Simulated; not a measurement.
# Is Al-Os-Os-Al stack of (111) layers a stable metal?

Question: is the lattice of Al-Os-Os-Al stack of (111) layers stable, and if so, what are its coupling constant and resistivity?

Main program and level: unnamed code; DFT PBEsol, scalar-relativistic, plane waves, PAW; PAW set soft_1.

**1. Starting point**

The cell holds 4 atoms: 2 Al and 2 Os. Cell: a = 2.709 Å, b = 2.709 Å, c = 17.637 Å, α = 90.0°, β = 90.0°, γ = 120.0°. Vacuum lies along c.

**2. A first look on a coarse mesh**

A single point on a coarse mesh shows the starting pressure, whether the crystal is a metal and what a step costs.

File input.yaml:

```yaml
crystal:
  lattice:
    - [2.70946, 0.0, 0.0]
    - [-1.35473, 2.34646, 0.0]
    - [0.0, 0.0, 17.6368]
  atoms:
    - { symbol: Al, position: [0.0, 0.0, 0.31184794] }
    - { symbol: Os, position: [0.33333333, 0.66666667, 0.43728265] }
    - { symbol: Os, position: [0.66666667, 0.33333333, 0.56271735] }
    - { symbol: Al, position: [0.0, 0.0, 0.68815206] }
  periodic: [true, true, false]
kpoints:
  mp_grid: { grid: [9, 9, 1] }
hamiltonian:
  xc: pbesol
  pseudopotentials: { kind: paw, paw: { folder: soft_1 }, xc_functional: pbe }
scf:
  occupations: { method: gaussian, width: 0.1 }
output:
  forces: true
  stress: true
  eigenvalues: true
```

Started as:

```bash
$ dft run input.yaml --threads 4 --pin off --max-ram 12288MiB --backend cpu --events-out ev --progress --plain --runs-dir out
```

Numbers of over 12 decimals in the logs are rounded to 6 here.

What it wrote:

```text
[the first part of the log is left out]
Fermi energy:    -4.486668 eV
--- Per-component energies (eV) ---
  E_band       = -1148.633053
  E_kinetic    = 1030.767664
  E_local      = -152514.806813  (includes V_loc(G=0)·N_el)
  E_nonlocal   = 420.392853
  E_hartree    = 75488.392940
  E_xc         = -539.300713
  E_vxc        = -549.721433  (∫ρ·V_xc dr)
  E_paw        = -18743.943269  (= ΣΔE_a)
  E_vpaw       = -512.061467  (= ΣTr[D̂ρ^β])
  E_aug_tail   = 0.000863  (compensation charges beyond the density's cutoff)
  E_ewald      = 71305.342286
  E_core_change = 0.534273  (= ΣΔE_core)
  E_smearing   = -0.027925  (= −TS)
  E_closure    = 0.000000  (closes the sum)
  Σ components = -23552.647840   (vs F -23552.647840, Δ=0.00e0)
--- Forces (eV/Å), atoms counted from 1 ---
  atom   1  Al     0.00000000     0.00000000     0.14983525
  atom   2  Os     0.00000000     0.00000000     0.84250631
  atom   3  Os    -0.00000000    -0.00000000    -0.84250631
  atom   4  Al    -0.00000000    -0.00000000    -0.14983525
  max |Σ_I F_I| component: 1.11e-16 eV/Å
--- 2D stress c σ (N/m, compression-positive) ---
        1.065243       0.000000       0.000000
        0.000000       1.065243       0.000000
        0.000000       0.000000       0.000000
  P = ½ c Tr σ = 1.0652 N/m
--- Band table (eV; the first three rows and the last of 12) ---
  k-point 0: bands = ["-90.7713", "-90.7223", "-50.3803", "-49.8443", "-49.7715", "-49.7715", "-49.6984", "-49.6984", "-15.3140", "-14.4514", "-12.4231", "-11.8171", "-7.7978", "-7.6915", "-7.1702", "-7.1702", "-6.9392", "-6.9392", "-6.4048", "-4.4571", "-4.4571", "-3.1693", "-3.1693"]
  k-point 1: bands = ["-90.7623", "-90.7159", "-50.3572", "-49.9113", "-49.8061", "-49.7986", "-49.7915", "-49.7180", "-14.8887", "-14.1206", "-12.0440", "-11.3496", "-7.8953", "-7.7758", "-7.4768", "-6.9877", "-6.8011", "-6.7425", "-6.5702", "-4.7470", "-4.6675", "-3.1532", "-2.7848"]
  k-point 2: bands = ["-90.7391", "-90.7001", "-50.3127", "-50.1459", "-50.0137", "-49.8656", "-49.8182", "-49.7688", "-13.7448", "-13.2190", "-11.1561", "-10.3499", "-8.5963", "-8.1145", "-7.8389", "-7.1547", "-6.3177", "-5.9784", "-5.5087", "-4.9101", "-4.6601", "-3.1886", "-2.0353"]
  k-point 11: bands = ["-90.6726", "-90.6726", "-50.3896", "-50.3705", "-50.3705", "-50.2322", "-49.9191", "-49.9191", "-9.8350", "-9.3469", "-9.3469", "-8.5872", "-8.4854", "-8.4111", "-8.4111", "-6.4558", "-6.4558", "-5.2363", "-4.2886", "-4.2886", "-2.6135", "-2.6135", "-2.5287"]
```

The job ended after 4.2 s (4 threads of Arm Neoverse V1, shared host; peak memory 0.52 GiB).

This step gave:

| Property | Result |
| --- | --- |
| metallic on mesh | yes |
| gap on the k-mesh | 0 eV |

**3. Rough relaxation**

Large forces or a large pressure at the start call for a first relaxation with loose thresholds.

Changes to input.yaml since step 2:

```diff
@@ -22 +22,6 @@
   eigenvalues: true
+relax:
+  adjacent_minimum: "off"
+  f_tol: 0.05
+  max_steps: 80
+  cell: { stress_2d_tol: 0.02 }
```

What it wrote:

```text
Warning: crystal.periodic: the lattice vector that does not repeat stood 0.000° off the slab's normal, 17.637 Å along it as the deck builds it. The run solves the slab on a vector along the normal, 37.074 Å long, with every atom where it was (on the deck's vector they left 11.00 Å outside them, and the widest stretch free of ions among them is 2.21 Å). A fractional position that the run reports is one of the run's ce [...]
[...]
crystal.periodic: the lattice vector that does not repeat stood 0.000° off the slab's normal, 17.637 Å along it as the deck builds it. The run solves the slab on a vector along the normal, 37.074 Å long, with every atom where it was (on the deck's vector they left 11.00 Å outside them, and the widest stretch free of ions among them is 2.21 Å). A fractional position that the run reports is one of the run's cell, which [...]
[...]
Crystal: 4 atoms, lattice volume = 235.701 Å³
Basis set: ecut = 420 eV, 4653 PW (Γ), exchange–correlation on 40×40×500 points (8 copies of the dense FFT grid, shifted against one another)
Bands: 23, of which v1, the nominal top of the filled ones, is band 19 counted from 1 (18 counted from 0)
Symmetry: 12 space group operations
[...]
k-points: 12 of 81
[...]
SCF iter   1: F=—  HF=-23553.739672 eV  |F-HF|=—  |Δ(HF+E_count)|=         —  Δρ=2.11e-2  dr2=9.36e0  ethr=3.10e-3  ⟨swp⟩=15.0  Hψ=2524  notcnv=0
[...]
SCF iter   9: F=-23552.647840 eV  HF=-23552.647840 eV  |F-HF|=1.08e-8  |Δ(HF+E_count)|=   1.36e-7  Δρ=1.61e-6  dr2=1.58e-8  ethr=2.63e-10  ⟨swp⟩=14.3  Hψ=1895  notcnv=0
SCF 1 converged in 9 iterations: F = -23552.647840 eV  dr2 = 1.58e-8
[...]
relax step   1: F+E_penalty+E_count = -23552.64784038 eV  Δ(F+E_penalty+E_count) = +0.000e0 eV  max|allowed force component| = 8.425e-1 eV/Å  Δτ_max = 0.0000 Å  P = +1.065 N/m  Ω = 235.701 Å³  fix = [c, alpha, beta]  reactions: c +0.000 N/m  (9 SCF iters, dr2 threshold 1.00e-7 eV, accepted)
Crystal: 4 atoms, lattice volume = 239.291 Å³
Basis set: ecut = 420 eV, 4713 PW (Γ), exchange–correlation on 40×40×500 points (8 copies of the dense FFT grid, shifted against one another)
[...]
iter 1 solved again at ethr=2.80e-3 eV; its pass at ethr=3.10e-3 eV (dr2=1.07e0 eV) is discarded
[...]
SCF iter   9: F=-23552.545654 eV  HF=-23552.545654 eV  |F-HF|=1.35e-7  |Δ(HF+E_count)|=   9.18e-7  Δρ=4.27e-6  dr2=2.10e-7  ethr=1.05e-9  ⟨swp⟩=12.7  Hψ=2268  notcnv=0
the search or the solves at the SCF's close seem to have found levels that the self-consistency loop had missed (the run counts 1). By its estimate they hold under 1e-12 electrons; where the run keeps them, the occupations were computed again with them
SCF 2 converged in 9 iterations: F = -23552.545654 eV  dr2 = 2.10e-7
relax step   2: F+E_penalty+E_count = -23552.54565431 eV  Δ(F+E_penalty+E_count) = +1.022e-1 eV  max|allowed force component| = 2.233e0 eV/Å  Δτ_max = 0.1522 Å  P = +5.071 N/m  Ω = 239.291 Å³  energy of the carried Pulay correction = -3.600e-4 eV  fix = [c, alpha, beta]  (9 SCF iters, dr2 threshold 4.00e-7 eV, rejected (line search))
Crystal: 4 atoms, lattice volume = 238.792 Å³
Basis set: ecut = 420 eV, 4689 PW (Γ), exchange–correlation on 40×40×500 points (8 copies of the dense FFT grid, shifted against one another)
[...]
SCF iter  12: F=-23552.703415 eV  HF=-23552.703415 eV  |F-HF|=1.13e-10  |Δ(HF+E_count)|=  2.18e-11  Δρ=1.32e-8  dr2=5.47e-13  ethr=1.00e-12  ⟨swp⟩=13.8  Hψ=2206  notcnv=0
SCF 3 converged in 12 iterations: F = -23552.703415 eV  dr2 = 5.47e-13
relax step   3: F+E_penalty+E_count = -23552.70341516 eV  Δ(F+E_penalty+E_count) = -5.557e-2 eV  max|allowed force component| = 1.807e-1 eV/Å  Δτ_max = 0.0612 Å  P = -0.019 N/m  Ω = 238.792 Å³  energy of the carried Pulay correction = -3.103e-4 eV  fix = [c, alpha, beta]  reactions: c -0.000 N/m  (12 SCF iters, accepted)
[...]
relax step   4: F+E_penalty+E_count = -23552.70616128 eV  Δ(F+E_penalty+E_count) = -2.746e-3 eV  max|allowed force component| = 8.456e-2 eV/Å  Δτ_max = 0.0259 Å  P = +0.190 N/m  Ω = 239.500 Å³  energy of the carried Pulay correction = -3.809e-4 eV  fix = [c, alpha, beta]  reactions: c +0.000 N/m  (6 SCF iters, dr2 threshold 4.00e-7 eV, accepted)
[...]
relax step   5: F+E_penalty+E_count = -23552.70644558 eV  Δ(F+E_penalty+E_count) = -2.843e-4 eV  max|allowed force component| = 5.566e-3 eV/Å  Δτ_max = 0.0035 Å  P = +0.039 N/m  Ω = 239.490 Å³  energy of the carried Pulay correction = -3.799e-4 eV  fix = [c, alpha, beta]  reactions: c +0.000 N/m  (5 SCF iters, dr2 threshold 4.00e-7 eV, accepted)
[...]
relax step   6: F+E_penalty+E_count = -23552.70644344 eV  Δ(F+E_penalty+E_count) = +2.136e-6 eV  max|allowed force component| = 1.888e-4 eV/Å  Δτ_max = 0.0004 Å  P = -0.005 N/m  Ω = 239.540 Å³  energy of the carried Pulay correction = -3.848e-4 eV  fix = [c, alpha, beta]  reactions: c -0.000 N/m  (6 SCF iters, dr2 threshold 1.37e-9 eV, accepted)
[...]
SCF iter   7: F=-23552.706864 eV  HF=-23552.706864 eV  |F-HF|=6.33e-10  |Δ(HF+E_count)|=   3.37e-9  Δρ=6.37e-9  dr2=2.79e-13  ethr=1.00e-12  ⟨swp⟩=8.2  Hψ=1504  notcnv=0
SCF 7 converged in 7 iterations: F = -23552.706864 eV  dr2 = 2.79e-13
relax step   7: F+E_penalty+E_count = -23552.70686431 eV  Δ(F+E_penalty+E_count) = -4.209e-4 eV  max|allowed force component| = 2.089e-4 eV/Å  Δτ_max = 0.0000 Å  P = +0.002 N/m  Ω = 239.540 Å³  fix = [c, alpha, beta]  reactions: c +0.000 N/m  stress off target by 1.55e-3 N/m on what of the cell is left free  SCF on the basis re-selected at this cell (its energy is not comparable with the rows above)  (7 SCF iters)
basis re-selected at this cell: Δ(F+E_penalty+E_count) = -4.209e-4 eV, ΔP = +0.007 N/m vs the last step (what re-selecting the basis moved, of the pressure what is left beyond the Pulay correction that the steps carried, after the strain that the cell walked since its last selection, with what the two solves' SCF thresholds leave and, on support functions, any second-order correction that the steps lacked; it is no m [...]
SCF converged after 7 iterations
Free energy (F): -23552.706864 eV
[...]
Internal energy: -23552.687893 eV  (E = F + TS)
E sigma→0 (E₀):  -23552.697378 eV
Entropy (-TS):   -0.018972 eV (-4.743 meV/atom)
Fermi energy:    -4.542761 eV
[...]
--- Forces (eV/Å), atoms counted from 1 ---
  atom   1  Al     0.00000000     0.00000000     0.00020893
  atom   2  Os    -0.00000000    -0.00000000     0.00004007
  atom   3  Os     0.00000000     0.00000000    -0.00004007
  atom   4  Al    -0.00000000    -0.00000000    -0.00020893
  max |Σ_I F_I| component: 4.63e-18 eV/Å
--- 2D stress c σ (N/m, compression-positive) ---
        0.001551      -0.000000      -0.000000
       -0.000000       0.001551       0.000000
       -0.000000       0.000000       0.000000
  P = ½ c Tr σ = 0.0016 N/m
--- Band table (eV; the first three rows and the last of 12) ---
  k-point 0: bands = [... 15 lower, -7.3456, -7.1328, -7.1328, -6.1925, -4.6542, -4.6542, -3.1974, -3.1974]
  k-point 1: bands = [... 15 lower, -6.9867, -6.9418, -6.8106, -6.7006, -4.9007, -4.8319, -3.1556, -2.7010]
  k-point 2: bands = [... 15 lower, -7.0425, -6.4042, -6.2159, -5.7416, -4.9552, -4.7024, -3.1424, -1.8771]
  k-point 11: bands = [... 15 lower, -6.4884, -6.4884, -5.0564, -4.2828, -4.2828, -2.7145, -2.5818, -2.5818]
--- Relaxed structure (6 steps of the walk, 5 accepted, 1 SCFs on fresh bases) ---
  F+E_penalty+E_count = -23552.70686431 eV   max|allowed force component| = 2.089e-4 eV/Å   (the final SCF, on the basis selected at the relaxed cell)
  cell:  # Å, volume = 239.5398 Å³
    - [2.731437, 0, 0]
    - [-1.365718, 2.365494, 0]
    - [0, 0, 37.073601007232]
  atoms:
    - { symbol: Al, position: [4.637442024845832e-18, 1.3249834356702423e-18, 0.150620] }
    - { symbol: Os, position: [0.333333, 0.666667, 0.209260] }
    - { symbol: Os, position: [0.666667, 0.333333, 0.266464] }
    - { symbol: Al, position: [-4.6374420248458305e-18, -1.324983435670242e-18, 0.325104] }
```

The job ended after 13 s (4 threads; peak memory 0.55 GiB; 46 s of CPU time).

The steps of the relaxation:

```
step  energy less that of the first step (eV)  largest force component (eV/Å)  volume (Å³)
   1                                   0.0000                          0.8425       235.70
   2                                   0.1022                          2.2326       239.29
   3                                  -0.0556                          0.1807       238.79
   4                                  -0.0583                          0.0846       239.50
   5                                  -0.0586                          0.0056       239.49
   6                                  -0.0586                          0.0002       239.54
  7*                                  -0.0590                          0.0002       239.54
```

Relaxation steps marked * repeat the geometry before them on a plane-wave basis chosen anew for their cell, so energy and pressure can jump there. Relaxation step 2 was tried and not accepted.

Forces are held to the 12 operations that the run works with; a distortion that breaks them can't arise in this run.

```
cell as run  before  after  change
      a (Å)   2.709  2.731  +0.8 %
      b (Å)   2.709  2.731  +0.8 %
```

The atoms that moved most (Å, along periodic axes as changes of fractional coordinates times the final cell, across vacuum about the mean position):

```
atom     dx     dy      dz  length
 Al4  0.000  0.000  -0.084   0.084
 Al1  0.000  0.000   0.084   0.084
 Os2  0.000  0.000   0.046   0.046
 Os3  0.000  0.000  -0.046   0.046
```

Final coordinates:

```xyz
4
Lattice="2.7314 0.0000 0.0000 -1.3657 2.3655 0.0000 0.0000 0.0000 37.0736" Properties=species:S:1:pos:R:3
Al    0.0000    0.0000    5.5840
Os    0.0000    1.5770    7.7580
Os    1.3657    0.7885    9.8788
Al    0.0000    0.0000   12.0528
```

The relaxation ends with a largest force component of 2.1e-4 eV/Å.

**4. Relaxation**

The structure is brought to rest under this functional.

input.yaml, the sections that differ from step 3:

```yaml
crystal:
  lattice:
    - [2.7314368872, 0.0, 0.0]
    - [-1.3657184436, 2.3654937332, 0.0]
    - [0.0, 0.0, 37.0736010072]
  atoms:
    - { symbol: Al, position: [0.0, 0.0, 0.1506195871] }
    - { symbol: Os, position: [0.3333333333, 0.6666666667, 0.2092602991] }
    - { symbol: Os, position: [0.6666666667, 0.3333333333, 0.2664636533] }
    - { symbol: Al, position: [0.0, 0.0, 0.3251043653] }
  periodic: [true, true, false]
kpoints:
  mp_grid: { grid: [12, 12, 1] }
relax:
  adjacent_minimum: "off"
  f_tol: 0.005
  max_steps: 80
  cell: { stress_2d_tol: 0.02 }
# hamiltonian, scf, output: as in step 3
```

What it wrote:

```text
[the first part of the log is left out]
  E_aug_tail   = 0.000874  (compensation charges beyond the density's cutoff)
  E_ewald      = 70601.253664
  E_core_change = 0.534273  (= ΣΔE_core)
  E_smearing   = -0.023872  (= −TS)
  E_closure    = 0.000000  (closes the sum)
  Σ components = -23552.699354   (vs F -23552.699354, Δ=0.00e0)
--- Forces (eV/Å), atoms counted from 1 ---
  atom   1  Al     0.00000000     0.00000000     0.00287698
  atom   2  Os     0.00000000    -0.00000000    -0.00231039
[...]
0.000000      -0.000000      -0.000000
  P = ½ c Tr σ = -0.0058 N/m
--- Band table (eV; the first three rows and the last of 19) ---
[...]
--- Relaxed structure (3 steps of the walk, 2 accepted, 1 SCFs on fresh bases) ---
[...]
cell:  # Å, volume = 239.9371 Å³
    - [2.733701, 0.0, 0]
    - [-1.366851, 2.367455, 0]
    - [0, 0, 37.0736010072]
  atoms:
    - { symbol: Al, position: [0, 0, 0.150749] }
    - { symbol: Os, position: [0.333333, 0.666667, 0.209349] }
    - { symbol: Os, position: [0.666667, 0.333333, 0.266375] }
    - { symbol: Al, position: [0, 0, 0.324975] }
```

It took 11 s on 4 threads; peak memory 0.58 GiB; 41 s of CPU time.

Little changed from the start: no atom moved by 0.005 Å and no cell edge by 0.1 %.

**5. Tight relaxation**

Phonons are second derivatives about the minimum, so the remaining forces must be small: the thresholds are tightened.

input.yaml, the sections that differ from step 4:

```yaml
crystal:
  lattice:
    - [2.7337010324, 0.0, 0.0]
    - [-1.3668505162, 2.3674545404, 0.0]
    - [0.0, 0.0, 37.0736010072]
  atoms:
    - { symbol: Al, position: [0.0, 0.0, 0.1507486159] }
    - { symbol: Os, position: [0.3333333333, 0.6666666667, 0.2093489426] }
    - { symbol: Os, position: [0.6666666667, 0.3333333333, 0.2663750098] }
    - { symbol: Al, position: [0.0, 0.0, 0.3249753365] }
  periodic: [true, true, false]
scf:
  occupations: { method: methfessel_paxton, width: 0.2 }
relax:
  adjacent_minimum: "off"
  f_tol: 0.001
  max_steps: 60
  cell: { stress_2d_tol: 0.002 }
# kpoints, hamiltonian, output: as in step 4
```

What it wrote:

```text
[the first part of the log is left out]
  E_aug_tail   = 0.000874  (compensation charges beyond the density's cutoff)
  E_ewald      = 70606.070491
  E_core_change = 0.534273  (= ΣΔE_core)
  E_smearing   = -0.003281  (= −TS)
  E_closure    = -0.000000  (closes the sum)
  Σ components = -23552.687947   (vs F -23552.687947, Δ=0.00e0)
[...]
--- 2D stress c σ (N/m, compression-positive) ---
        0.000024      -0.000000      -0.000000
       -0.000000       0.000024       0.000000
       -0.000000       0.000000       0.000000
  P = ½ c Tr σ = 0.0000 N/m
--- Band table (eV; the first three rows and the last of 19) ---
[...]
--- Relaxed structure (6 steps of the walk, 5 accepted, 1 SCFs on fresh bases) ---
[...]
cell:  # Å, volume = 239.9383 Å³
    - [2.733708, 0, 0]
    - [-1.366854, 2.367460, 0]
    - [0, 0, 37.0736010072]
  atoms:
    - { symbol: Al, position: [0, 0, 0.150746] }
    - { symbol: Os, position: [0.333333, 0.666667, 0.209370] }
    - { symbol: Os, position: [0.666667, 0.333333, 0.266354] }
    - { symbol: Al, position: [0, 0, 0.324978] }
```

Run time: 19 s. Hardware: 4 threads; peak memory 0.57 GiB; 70 s of CPU time.

Little changed from the start: no atom moved by 0.005 Å and no cell edge by 0.1 %.

[end of part 1 of 2]

[Logs are printed without paths, hosts, clocks, repeated set-up lines and the standing remarks that a program may print on its own settings, such as how far it seeks lower states.]

[Hosts, paths, dates, database ids (printed as entryN), source tags and the programs' standing remarks are cut or masked in the printed files.]
